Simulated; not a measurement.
# Photoemission of Si(111) with SiF3 on 25 % of the top atoms and H on the rest

What would XPS and angle-resolved spectra of Si(111) with SiF3 on 25 % of the top atoms and H on the rest look like?

Program: an electronic-structure code. Level of theory: DFT, PBE, plane-wave PAW, default files, scalar-relativistic. Results are calculated unless marked as measured.

### 1. Starting point

The cell holds 35 atoms: 3 F, 25 Si and 7 H. Cell: a = 7.679 Å, b = 7.679 Å, c = 25.218 Å, α = 90.0°, β = 90.0°, γ = 60.0°. It derives from Si. How the cell was made: terminated face; group: SiF3; share of top atoms: 0.25; rest: H; oxygen in back bonds: 0; lower face: H. Regions: ad, 7 atoms (1 Si, 3 F and 3 H); L1, 4 atoms (4 Si); L2, 4 atoms (4 Si); L3, 4 atoms (4 Si); mid, 4 atoms (4 Si); rest, 12 atoms (8 Si and 4 H). Vacuum lies along c.

### 2. Bands by layer

This is the main run. States are solved along the surface zone's path and weighed by where they lie along the normal, since photoemission sees the top layers. The cell holds 4 small cells, so the bands are unfolded.

The input, input.yaml:

```yaml
crystal:
  lattice:
    - [7.6791796437, 0.0, 0.0]
    - [3.8395898218, 6.6503646517, 0.0]
    - [0.0, 0.0, 25.2181769138]
  atoms:
    - { symbol: F, position: [0.105203827, 0.1177860126, 0.7321253107] }
    - { symbol: F, position: [0.7770101604, 0.105203827, 0.7321253107] }
    - { symbol: F, position: [0.1177860126, 0.7770101604, 0.7321253107] }
    - { symbol: Si, position: [0.0, 0.0, 0.7084894979] }
    - { symbol: H, position: [0.5006208112, -0.0018053822, 0.6761063633] }
    - { symbol: H, position: [-0.0018053822, 0.501184571, 0.6761063633] }
    - { symbol: H, position: [0.501184571, 0.5006208112, 0.6761063633] }
    - { symbol: Si, position: [0.0, 0.0, 0.6155721203] }
    - { symbol: Si, position: [0.4997325771, 0.00029538, 0.6166024811] }
    - { symbol: Si, position: [0.00029538, 0.4999720429, 0.6166024811] }
    - { symbol: Si, position: [0.4999720429, 0.4997325771, 0.6166024811] }
    - { symbol: Si, position: [0.8326027586, 0.3349737166, 0.5854630417] }
    - { symbol: Si, position: [0.3333333333, 0.3333333333, 0.5858539535] }
    - { symbol: Si, position: [0.8324235248, 0.8326027586, 0.5854630417] }
    - { symbol: Si, position: [0.3349737166, 0.8324235248, 0.5854630417] }
    - { symbol: Si, position: [0.8334615025, 0.3331210306, 0.4917942875] }
    - { symbol: Si, position: [0.3333333333, 0.3333333333, 0.4921298129] }
    - { symbol: Si, position: [0.8334174669, 0.8334615025, 0.4917942875] }
    - { symbol: Si, position: [0.3331210306, 0.8334174669, 0.4917942875] }
    - { symbol: Si, position: [0.1668289725, 0.1668055836, 0.4601718476] }
    - { symbol: Si, position: [0.6663654439, 0.1668289725, 0.4601718476] }
    - { symbol: Si, position: [0.1668055836, 0.6663654439, 0.4601718476] }
    - { symbol: Si, position: [0.6666666667, 0.6666666667, 0.460203296] }
    - { symbol: Si, position: [0.1666666667, 0.1666666667, 0.366551199] }
    - { symbol: Si, position: [0.6666666667, 0.1666666667, 0.366551199] }
    - { symbol: Si, position: [0.1666666667, 0.6666666667, 0.366551199] }
    - { symbol: Si, position: [0.6666666667, 0.6666666667, 0.366551199] }
    - { symbol: Si, position: [0.0, 0.0, 0.335472307] }
    - { symbol: Si, position: [0.5, 0.0, 0.335472307] }
    - { symbol: Si, position: [0.0, 0.5, 0.335472307] }
    - { symbol: Si, position: [0.5, 0.5, 0.335472307] }
    - { symbol: H, position: [0.0, 0.0, 0.277577559] }
    - { symbol: H, position: [0.5, 0.0, 0.277577559] }
    - { symbol: H, position: [0.0, 0.5, 0.277577559] }
    - { symbol: H, position: [0.5, 0.5, 0.277577559] }
kpoints:
  mp_grid: { grid: [3, 3, 1] }
scf:
  occupations: { method: fermi_dirac, width: 0.02 }
  n_extra_bands: 38
hamiltonian:
  xc: pbe
  pseudopotentials: { kind: paw }
output:
  forces: true
  write_potential: true
  volumetric_format: []
  dos:
    projected:
      site_lists:
        adsorbate: [3, 0, 1, 2, 4, 5, 6]
        layer_1: [7, 8, 9, 10]
        layer_2: [11, 12, 13, 14]
        layer_3: [15, 16, 17, 18]
        middle: [19, 20, 21, 22]
        other_layers: [23, 24, 25, 26, 27, 28, 29, 30, 31, 32, 33, 34]
    de: 0.05
    e_range: [-30, 12]
    method: { smearing: { sigma: 0.12, scheme: gaussian } }
  eigenstates:
    kpoints:
      - [0.33333333, -0.33333333, 0.0]
      - [0.25, -0.375, 0.0]
      - [0.16666667, -0.41666667, 0.0]
      - [0.08333333, -0.45833333, 0.0]
      - [0.0, 0.5, 0.0]
      - [-0.08333333, 0.45833333, 0.0]
      # [... 29 more points ...]
      - [0.25, 0.5, 0.0]
      - [0.29166667, -0.41666667, 0.0]
    e_range: [-8.0, 6.0]
    unfold:
      supercell_matrix: [[2, 0, 0], [0, 2, 0], [0, 0, 1]]
      layers:
        axis: 3
        edges: [0.118962, 0.357654, 0.419077, 0.590626, 0.646351, 0.890738]
efield:
  axis: 3
  dipole_correction: true
```

Launch:

```
dft run input.yaml --threads 4 --pin off --max-ram 11264MiB --backend cpu --events-out ev --progress --plain --runs-dir out
```

Numbers of over 12 decimals in the logs are rounded to 6 here.

Output:

```text
scf.n_extra_bands = 38 over 64 filled bands (N_el = 128.0): the run solves 102 bands
Engine: dft, aarch64-unknown-linux-gnu
Pseudopotentials: kind: paw
Pseudopotential: F, paw, valence charge 7, recommended cutoff 420 eV (normal), F.paw
Pseudopotential: Si, paw, valence charge 4, recommended cutoff 420 eV (normal), Si.paw
Pseudopotential: H, paw, valence charge 1, recommended cutoff 420 eV (normal), H.paw
Functional definition: PBE
  parameter kappa = 0.804
  parameter beta = 0.066725
  exchange = pbe_x(kappa = kappa, mu = beta*pi^2/3)
  correlation = pbe_c(beta = beta)
Crystal: 35 atoms, lattice volume = 1287.876 Å³
Basis set: ecut = 420 eV, 25063 PW (Γ), exchange–correlation on 108×108×360 points (8 copies of the dense FFT grid, shifted against one another)
Bands: 102, of which v1, the nominal top of the filled ones, is band 64 counted from 1 (63 counted from 0)
Symmetry: 3 space group operations
Space group: P3 (ITA 143), of the structure as read, at distance tolerance 1.1e-4 Å
k-points: 3 of 9 (time reversal used)
Non-local potential: F, projectors of the file, l = 0: 2, l = 1: 2, l = 2: 1
Non-local potential: Si, projectors of the file, l = 0: 2, l = 1: 2, l = 2: 2
Non-local potential: H, projectors of the file, l = 0: 2, l = 1: 1
PAW form: soft (Blöchl's): semilocal exchange-correlation on the pseudo side does not see the compensation charge
PAW one-centre angular grid: F, 110 points (default); XC on 64 Gauss nodes
PAW one-centre angular grid: Si, 110 points (default); XC on 64 Gauss nodes
PAW one-centre angular grid: H, 110 points (default); XC on 64 Gauss nodes
Initial density: superposition of atomic densities (neutral atoms: chi_scale 0, normalization atom), corrected by the library's trained network
Initial wavefunctions: pseudopotential atomic-orbital guess
Functional: x = pbe(κ = 0.804, μ = 0.219515), c = pbe(β = 0.066725)
SCF iter   1: F=—  HF=-18433.938167 eV  |F-HF|=—  |Δ(HF+E_count)|=         —  Δρ=2.01e-3  dr2=5.24e-1  ethr=1.77e-3  p=-0.276 e·Å  D=-3.87e-2 V/Å  ΔV_dip=0.98 eV  dr2_dipole=5.40e-4  V_vac-E_F(+/−)=4.71/3.74 eV  ⟨swp⟩=8.0  Hψ=1702  notcnv=0  defer=41
efield: sawtooth ramp at fractional position 0.9549 (placed from the atoms, in the widest stretch of the axis that holds none; the zero of the levels goes with the place), width 0.1000; the density the first Hamiltonian is built on has a dipole p = -0.276 e·Å; the dipole correction subtracts the counter field D = -3.87e-2 V/Å, which shifts the + side's vacuum level by +0.98 eV against the − side's; the planar-averaged density in the ramp window peaks in size at 1.7e-5 e/Å³
preconditioner: auto → Resta (q_TF=auto, 1.857 Å⁻¹)  ε∞=2.7  [insulator: Δε(μ)=1.150 eV  Ē_g=8.766 eV  σ=0.020 eV  W_gap=1.00  n_scr=134 (ndim 8)  ℏωp=11.4 eV  f_vac=0.498  D(μ)=0.00/eV (n_scr^D=0)  ε∞_Penn≈2.7  vacuum switching on, ρ_ref=5.6e-3 e/Å³]
SCF iter   2: F=—  HF=-18433.869629 eV  |F-HF|=—  |Δ(HF+E_count)|=   6.85e-2  Δρ=9.34e-4  dr2=4.58e-2  ethr=4.09e-4  p=-0.260 e·Å  D=-3.65e-2 V/Å  ΔV_dip=0.92 eV  dr2_dipole=5.65e-4  V_vac-E_F(+/−)=5.09/4.17 eV  ⟨swp⟩=3.3  Hψ=399  notcnv=0  defer=94
SCF iter   3: F=—  HF=-18433.865128 eV  |F-HF|=—  |Δ(HF+E_count)|=   4.50e-3  Δρ=3.83e-4  dr2=2.79e-3  ethr=3.58e-5  p=-0.273 e·Å  D=-3.83e-2 V/Å  ΔV_dip=0.97 eV  dr2_dipole=1.09e-5  V_vac-E_F(+/−)=5.05/4.09 eV  ⟨swp⟩=3.3  Hψ=322  notcnv=0  defer=94
SCF iter   4: F=—  HF=-18433.867908 eV  |F-HF|=—  |Δ(HF+E_count)|=   2.78e-3  Δρ=1.67e-4  dr2=3.17e-3  ethr=2.18e-6  p=-0.263 e·Å  D=-3.70e-2 V/Å  ΔV_dip=0.93 eV  dr2_dipole=1.48e-3  V_vac-E_F(+/−)=5.08/4.14 eV  ⟨swp⟩=2.0  Hψ=414  notcnv=0  defer=94
SCF iter   5: F=—  HF=-18433.867486 eV  |F-HF|=—  |Δ(HF+E_count)|=   4.22e-4  Δρ=5.76e-5  dr2=1.40e-4  ethr=2.18e-6  p=-0.281 e·Å  D=-3.95e-2 V/Å  ΔV_dip=1.00 eV  dr2_dipole=4.77e-5  V_vac-E_F(+/−)=5.12/4.12 eV  ⟨swp⟩=2.0  Hψ=272  notcnv=0  defer=94
SCF iter   6: F=—  HF=-18433.867511 eV  |F-HF|=—  |Δ(HF+E_count)|=   2.46e-5  Δρ=2.82e-5  dr2=1.07e-5  ethr=1.09e-7  p=-0.279 e·Å  D=-3.91e-2 V/Å  ΔV_dip=0.99 eV  dr2_dipole=8.77e-8  V_vac-E_F(+/−)=5.11/4.13 eV  ⟨swp⟩=2.0  Hψ=371  notcnv=0  defer=94
SCF iter   7: F=—  HF=-18433.867518 eV  |F-HF|=—  |Δ(HF+E_count)|=   7.42e-6  Δρ=2.12e-5  dr2=3.90e-6  ethr=8.36e-9  p=-0.279 e·Å  D=-3.92e-2 V/Å  ΔV_dip=0.99 eV  dr2_dipole=9.13e-8  V_vac-E_F(+/−)=5.12/4.13 eV  ⟨swp⟩=2.0  Hψ=495  notcnv=0  defer=94
SCF iter   8: F=—  HF=-18433.867518 eV  |F-HF|=—  |Δ(HF+E_count)|=   1.13e-7  Δρ=2.84e-6  dr2=1.25e-7  ethr=3.05e-9  p=-0.279 e·Å  D=-3.92e-2 V/Å  ΔV_dip=0.99 eV  dr2_dipole=2.23e-9  V_vac-E_F(+/−)=5.12/4.13 eV  ⟨swp⟩=2.0  Hψ=384  notcnv=0  defer=94
SCF iter   9: F=-18433.867518 eV  HF=-18433.867518 eV  |F-HF|=9.28e-9  |Δ(HF+E_count)|=   3.53e-8  Δρ=1.32e-6  dr2=2.96e-8  ethr=7.81e-11  p=-0.279 e·Å  D=-3.92e-2 V/Å  ΔV_dip=0.99 eV  dr2_dipole=2.44e-11  V_vac-E_F(+/−)=5.12/4.13 eV  ⟨swp⟩=23.7  Hψ=3190  notcnv=0
SCF 1 converged in 9 iterations: F = -18433.867518 eV  dr2 = 2.96e-8
  greatest PAW one-centre occupation: 0.933 electrons in one spin orbital (limit 2), on the F atom at site 2 (counted from 0), in its partial waves of l = 0
NSCF: frozen V_eff on 37 k-points
efield: sawtooth ramp at fractional position 0.9549 (kept from the solve that this one continues, or follows in the run), width 0.1000; the density the first Hamiltonian is built on has a dipole p = -0.279 e·Å; the dipole correction subtracts the counter field D = -3.92e-2 V/Å, which shifts the + side's vacuum level by +0.99 eV against the − side's; the planar-averaged density in the ramp window peaks in size at 1.5e-6 e/Å³
WARN: The output density's exchange-correlation potential varies sharply where the density is thin. Do not read a vacuum level from v_tot or v_xc, or from such a field of the output density. On a cell that repeats whose density bears no net charge and no dipole along the vacuum's axis use v_es (v_loc + v_h of the components); under efield.dipole_correction with no amplitude use v_es + v_field, which holds any externa [...]
SCF converged after 9 iterations
Free energy (F): -18433.867518 eV
Harris-Foulkes:  -18433.867518 eV  (|F-HF|=9.28e-9)
Internal energy: -18433.867518 eV  (E = F + TS)
E sigma→0 (E₀):  -18433.867518 eV
Fermi energy:    0.066936 eV
Dipole field:    D = -0.039179 V/Å  (p = -0.278845 e·Å, saw-weighted, corrected)
Work function:   Φ+ = 5.1164 eV   Φ− = 4.1284 eV
Levels:          The Fermi level and band energies are counted from a zero that moves with the ramp; work functions are not
--- Per-component energies (eV) ---
  E_band       = -836.408888
  E_kinetic    = 1726.671633
  E_local      = -34779.430248  (includes V_loc(G=0)·N_el)
  E_nonlocal   = 878.719651
  E_hartree    = 16577.130094
  E_xc         = -1679.371392
  E_vxc        = -1552.697719  (∫ρ·V_xc dr)
  E_paw        = -13426.501119  (= ΣΔE_a)
  E_vpaw       = -266.330899  (= ΣTr[D̂ρ^β])
  E_aug_tail   = -0.002355  (compensation charges beyond the density's cutoff)
  E_efield     = 0.005462  (sawtooth field / dipole correction)
  E_vefield    = 2.403928  (∫n·V_field dr)
  E_ewald      = 12268.910756
  E_smearing   = -0.000000  (= −TS)
  E_closure    = -0.000000  (closes the sum)
  Σ components = -18433.867518   (vs F -18433.867518, Δ=0.00e0)
--- Forces (eV/Å), atoms counted from 1 ---
  atom   1  F     -0.02035259    -0.01493663    -0.00587176
  atom   2  F      0.02311179    -0.01015754    -0.00587176
  atom   3  F     -0.00275921     0.02509417    -0.00587176
  atom   4  Si    -0.00000000    -0.00000000     0.01533863
  atom   5  H     -0.00042786    -0.00008878    -0.00135064
  atom   6  H      0.00013705     0.00041493    -0.00135064
  atom   7  H      0.00029082    -0.00032615    -0.00135064
  atom   8  Si    -0.00000000     0.00000000     0.00262802
  atom   9  Si     0.00083601     0.00060181     0.00035381
  atom  10  Si     0.00010318    -0.00102491     0.00035381
  atom  11  Si    -0.00093919     0.00042310     0.00035381
  atom  12  Si    -0.00014407    -0.00083388     0.00149015
  atom  13  Si    -0.00000000    -0.00000000    -0.00201287
  atom  14  Si     0.00079420     0.00029217     0.00149015
  atom  15  Si    -0.00065013     0.00054171     0.00149015
  atom  16  Si     0.00022550     0.00132320     0.00016129
  atom  17  Si    -0.00000000     0.00000000    -0.00009893
  atom  18  Si    -0.00125868    -0.00046631     0.00016129
  atom  19  Si     0.00103317    -0.00085689     0.00016129
  atom  20  Si    -0.00006409    -0.00029561     0.00046014
  atom  21  Si     0.00028805     0.00009231     0.00046014
  atom  22  Si    -0.00022396     0.00020331     0.00046014
  atom  23  Si    -0.00000000    -0.00000000    -0.00081423
  atom  24  Si     0.00368307     0.00170245    -0.07372094
  atom  25  Si    -0.00331590     0.00233841    -0.07372094
  atom  26  Si    -0.00036717    -0.00404085    -0.07372094
  atom  27  Si     0.00000000     0.00000000    -0.07170082
  atom  28  Si     0.00000000    -0.00000000     0.85396262
  atom  29  Si    -0.00013148     0.00294270     0.84920598
  atom  30  Si     0.00261420    -0.00135748     0.84920598
  atom  31  Si    -0.00248271    -0.00158522     0.84920598
  atom  32  H     -0.00000000     0.00000000    -0.77686385
  atom  33  H      0.00010558    -0.00106431    -0.77751956
  atom  34  H     -0.00097451     0.00044072    -0.77751956
  atom  35  H      0.00086893     0.00062359    -0.77751956
  max |Σ_I F_I| component: 6.40e-5 eV/Å
--- Band table (eV) ---
  k-point 0: bands = [... 60 lower, -0.9428, -0.9428, -0.4967, -0.4967, 0.6365, 0.6400, 0.6400, 1.1496, ... 34 higher]
  k-point 1: bands = [... 60 lower, -1.6679, -1.5375, -1.4412, -0.8967, 0.7795, 1.3991, 1.4574, 1.4975, ... 34 higher]
  k-point 2: bands = [... 60 lower, -2.4091, -1.6620, -1.6499, -1.5852, 1.9517, 1.9533, 1.9619, 2.1443, ... 34 higher]
```

The job ended after 5 min (4 threads of Arm Neoverse V1, shared host; peak memory 5 GiB).

Reading the cycles: dr2 is the Hartree energy of the density residual (eV), the measure of convergence; HF is the Harris–Foulkes estimate of the energy, which meets the free energy F at convergence.

Numbers from this step:

```yaml
free_energy: -18433.8675 eV
fermi_energy: 0.06694 eV
symmetry_operations: 3
gap_on_the_k_mesh: 1.133 eV
zero_of_energy: valence-band maximum
share_of_occupied_states_in_no_projected_shell: 0.0112 of the occupied states in the window
ionisation_potential_upper_face: 5.680 eV
upper_vacuum_level_less_the_lowest_empty_level_kohn_sham_affinity: 4.547 eV
ionisation_potential_lower_face: 4.692 eV
```

A(k,E), total over k along the path and E. Zero: valence-band maximum.

Ten even steps from '0' (0.0 eV⁻¹) to '9' (6.8 eV⁻¹), each cell a mean:
```
014465335422222245211100133310
433545555632112674432222101444
122358764266457754223332223321
001222456778997533322233344200
122112335665555422220000135432
443332111123333332234322321134
000000000001210012222344421100
000000000000000000012222100000
000000000000000000000000000000
000000000013442100000000000000
000000001346665322100000000000
000011234566456654322222100000
001210343330002332344444332100
432235433300000122222222322234
223453223100000023212222344322
234422322111111122322222223432
554332110000000001122222223455
211012100000000000120000000112
111132222222222222222111111111
112323211111111111222311111111
332211222111111112211233333333
221121111111111111112222111122
```
Columns: k along the path (Å⁻¹) from 0 to 2.58; rows upwards: E (eV) from -7.14 to 5.40.

A(k,E), top over k along the path and E. Zero: valence-band maximum.

Ten even steps from '0' (0.01 eV⁻¹) to '9' (0.96 eV⁻¹), each cell a mean:
```
012233356455555465211111233210
543322234654335644542222111345
233344332134443222123222222332
001111122222332212211233332100
111001111221111110110000012221
322221100000110000111100100123
000000000000000000000111111000
000000000000000000000000000000
000000000000000000000000000000
000000000000000000000000000000
000000000000000000000000000000
000000111112111111100000000000
000000001100000000011111111000
111112211000000011110000001111
332222111011111111112111112233
322222212222222321223334443333
122221111000000001111222223221
444444433332222333444444444444
999999999999999999999999999999
888999999888888899999888888888
223333344433443344333333333322
444455555566666555555444444444
```
Columns: k along the path (Å⁻¹) from 0 to 2.58; rows upwards: E (eV) from -7.14 to 5.40.

A(k,E), middle over k along the path and E. Zero: valence-band maximum.

Ten even steps from '_' (0.02 eV⁻¹) to '@' (2.72 eV⁻¹), each cell a mean:
```
__..++--++==::::==--....__......====..__________..::::--..__
------++====++==--++::..____..==**::::::::........__..--==--
......::++%%%%##++::++++--==****++==--::----------::--::....
____..::::::==++**####%%@@@@##**----==::::::------==--::____
::::::....::====**######******==--::::::________..--**==--::
++++======--::......::==----====--::::--==--::::::--..::==++
______________________..::::____..--::::::--======--::..____
____________________________________..::--------::__________
____________________________________________________________
____________________::==++==::..____________________________
________________::--==++**++==::::::..______________________
________..::::--==++####**##%%##==--------::::::..__________
__..::::....--====--==..____::--======----------====::....__
++==::::--++==------__________::::--::------------::----==++
::::--====--::::--..____________::::..::::------==++==--::::
....::--::::--::::..............::::::............::--::::..
======--::..::::__________________::::..............::======
::..______::..______________________..::________________..::
________::..............................::__________________
____..::....__________________________....::________________
==--::................______..............::----============
::......::..__________........________..::................::
```
Columns: k along the path (Å⁻¹) from 0 to 2.58; rows upwards: E (eV) from -7.14 to 5.40.

A(k,E), bottom over k along the path and E. Zero: valence-band maximum.

Ten even steps from '0' (0.01 eV⁻¹) to '9' (1.63 eV⁻¹), each cell a mean:
```
013476444312221135211100233320
543435566842223796642222101445
222356554388679853223322223322
000111345667986322211223334100
111011223454334321110000033221
322221100013332222223222220123
000000000000100001122344311000
000000000000000000011111000000
000000000000000000000000000000
000000000013442100000000000000
000000001345555322100000000000
000001124453234544322211100000
001110232320001221233333321100
221124322200000121111111221222
112343122000000013211111234211
444322421111111111322211122444
554432110000000001123334444455
100000000000000000010000000001
000010112222222211101000000000
000112110000000001121100000000
222211222111111122211222222222
110111000000000000011111110110
```
Columns: k along the path (Å⁻¹) from 0 to 2.58; rows upwards: E (eV) from -7.14 to 5.40.

Peaks of A(k,E) at the labelled points: for each region the eleven nearest the zero at most, each over 6 % of that point's highest, less those above the energy where the solved bands run out; weight and spread sum the levels within three half widths or 0.3 eV, so near peaks share levels. Peaks of the spectral function, the first 40 of 129 rows:

| point | weight on | E (eV) | A (1/eV) | weight near the peak | rms spread of levels (eV) |
| --- | --- | --- | --- | --- | --- |
| K | total | -5.26 | 1.952 | 0.626 | 0.086 |
| K | total | -4.82 | 1.327 | 0.295 | 0 |
| K | total | -4.34 | 3.407 | 1.014 | 0.047 |
| K | total | -3.92 | 6.757 | 2.118 | 0.074 |
| K | total | -3.56 | 3.395 | 1.013 | 0.075 |
| K | total | -2.92 | 3.139 | 0.877 | 0.015 |
| K | total | -2.28 | 6.495 | 2.066 | 0.033 |
| K | total | 2.46 | 8.121 | 2.976 | 0.073 |
| K | total | 4.1 | 1.48 | 0.761 | 0.176 |
| K | total | 4.46 | 4.67 | 2.433 | 0.099 |
| K | total | 5.38 | 0.73 | 0.234 | 0.114 |
| K | top | -4.82 | 1.043 | 0.288 | 0 |
| K | top | -4.36 | 0.293 | 0.071 | 0.051 |
| K | top | -3.92 | 0.222 | 0.053 | 0.12 |
| K | top | -3.56 | 0.577 | 0.18 | 0.056 |
| K | top | -2.92 | 0.765 | 0.231 | 0.027 |
| K | top | -2.3 | 0.246 | 0.092 | 0.082 |
| K | top | 2.46 | 0.781 | 0.277 | 0.069 |
| K | top | 3.8 | 0.184 | 0.112 | 0.17 |
| K | top | 4.08 | 0.359 | 0.13 | 0.137 |
| K | top | 4.42 | 0.833 | 0.396 | 0.103 |
| K | top | 5.06 | 0.118 | 0.021 | 0.019 |
| K | middle | -6.58 | 3.464 | 1.11 | 0.02 |
| K | middle | -4.36 | 2.015 | 0.651 | 0.044 |
| K | middle | -3.92 | 1.604 | 0.519 | 0.102 |
| K | middle | -3.56 | 0.698 | 0.2 | 0.085 |
| K | middle | -2.92 | 1.323 | 0.374 | 0.005 |
| K | middle | -2.28 | 3.373 | 1.071 | 0.028 |
| K | middle | 2.44 | 3.957 | 1.437 | 0.071 |
| K | middle | 4.58 | 1.44 | 0.718 | 0.091 |
| K | middle | 5.38 | 0.242 | 0.078 | 0.113 |
| K | bottom | -6.56 | 1.059 | 0.331 | 0.002 |
| K | bottom | -4.34 | 0.566 | 0.163 | 0.054 |
| K | bottom | -3.9 | 1.851 | 0.549 | 0.003 |
| K | bottom | -3.56 | 1.177 | 0.383 | 0.079 |
| K | bottom | -2.92 | 0.464 | 0.12 | 0.005 |
| K | bottom | -2.28 | 1.079 | 0.334 | 0.018 |
| K | bottom | 2.46 | 1.328 | 0.499 | 0.077 |
| K | bottom | 4.1 | 0.402 | 0.208 | 0.175 |
| K | bottom | 4.44 | 1.312 | 0.667 | 0.097 |

(Continued in part 2 of 3.)

[Logs are printed without paths, hosts, clocks, repeated set-up lines and the standing remarks that a program may print on its own settings, such as how far it seeks lower states.]

[Hosts, paths, dates, database ids (printed as entryN), source tags and the programs' standing remarks are cut or masked in the printed files.]

[Maps of the electrostatic potential energy from the program leave out the sawtooth potential of an applied field or a dipole correction, so their vacuum need not be flat; work functions include it.]
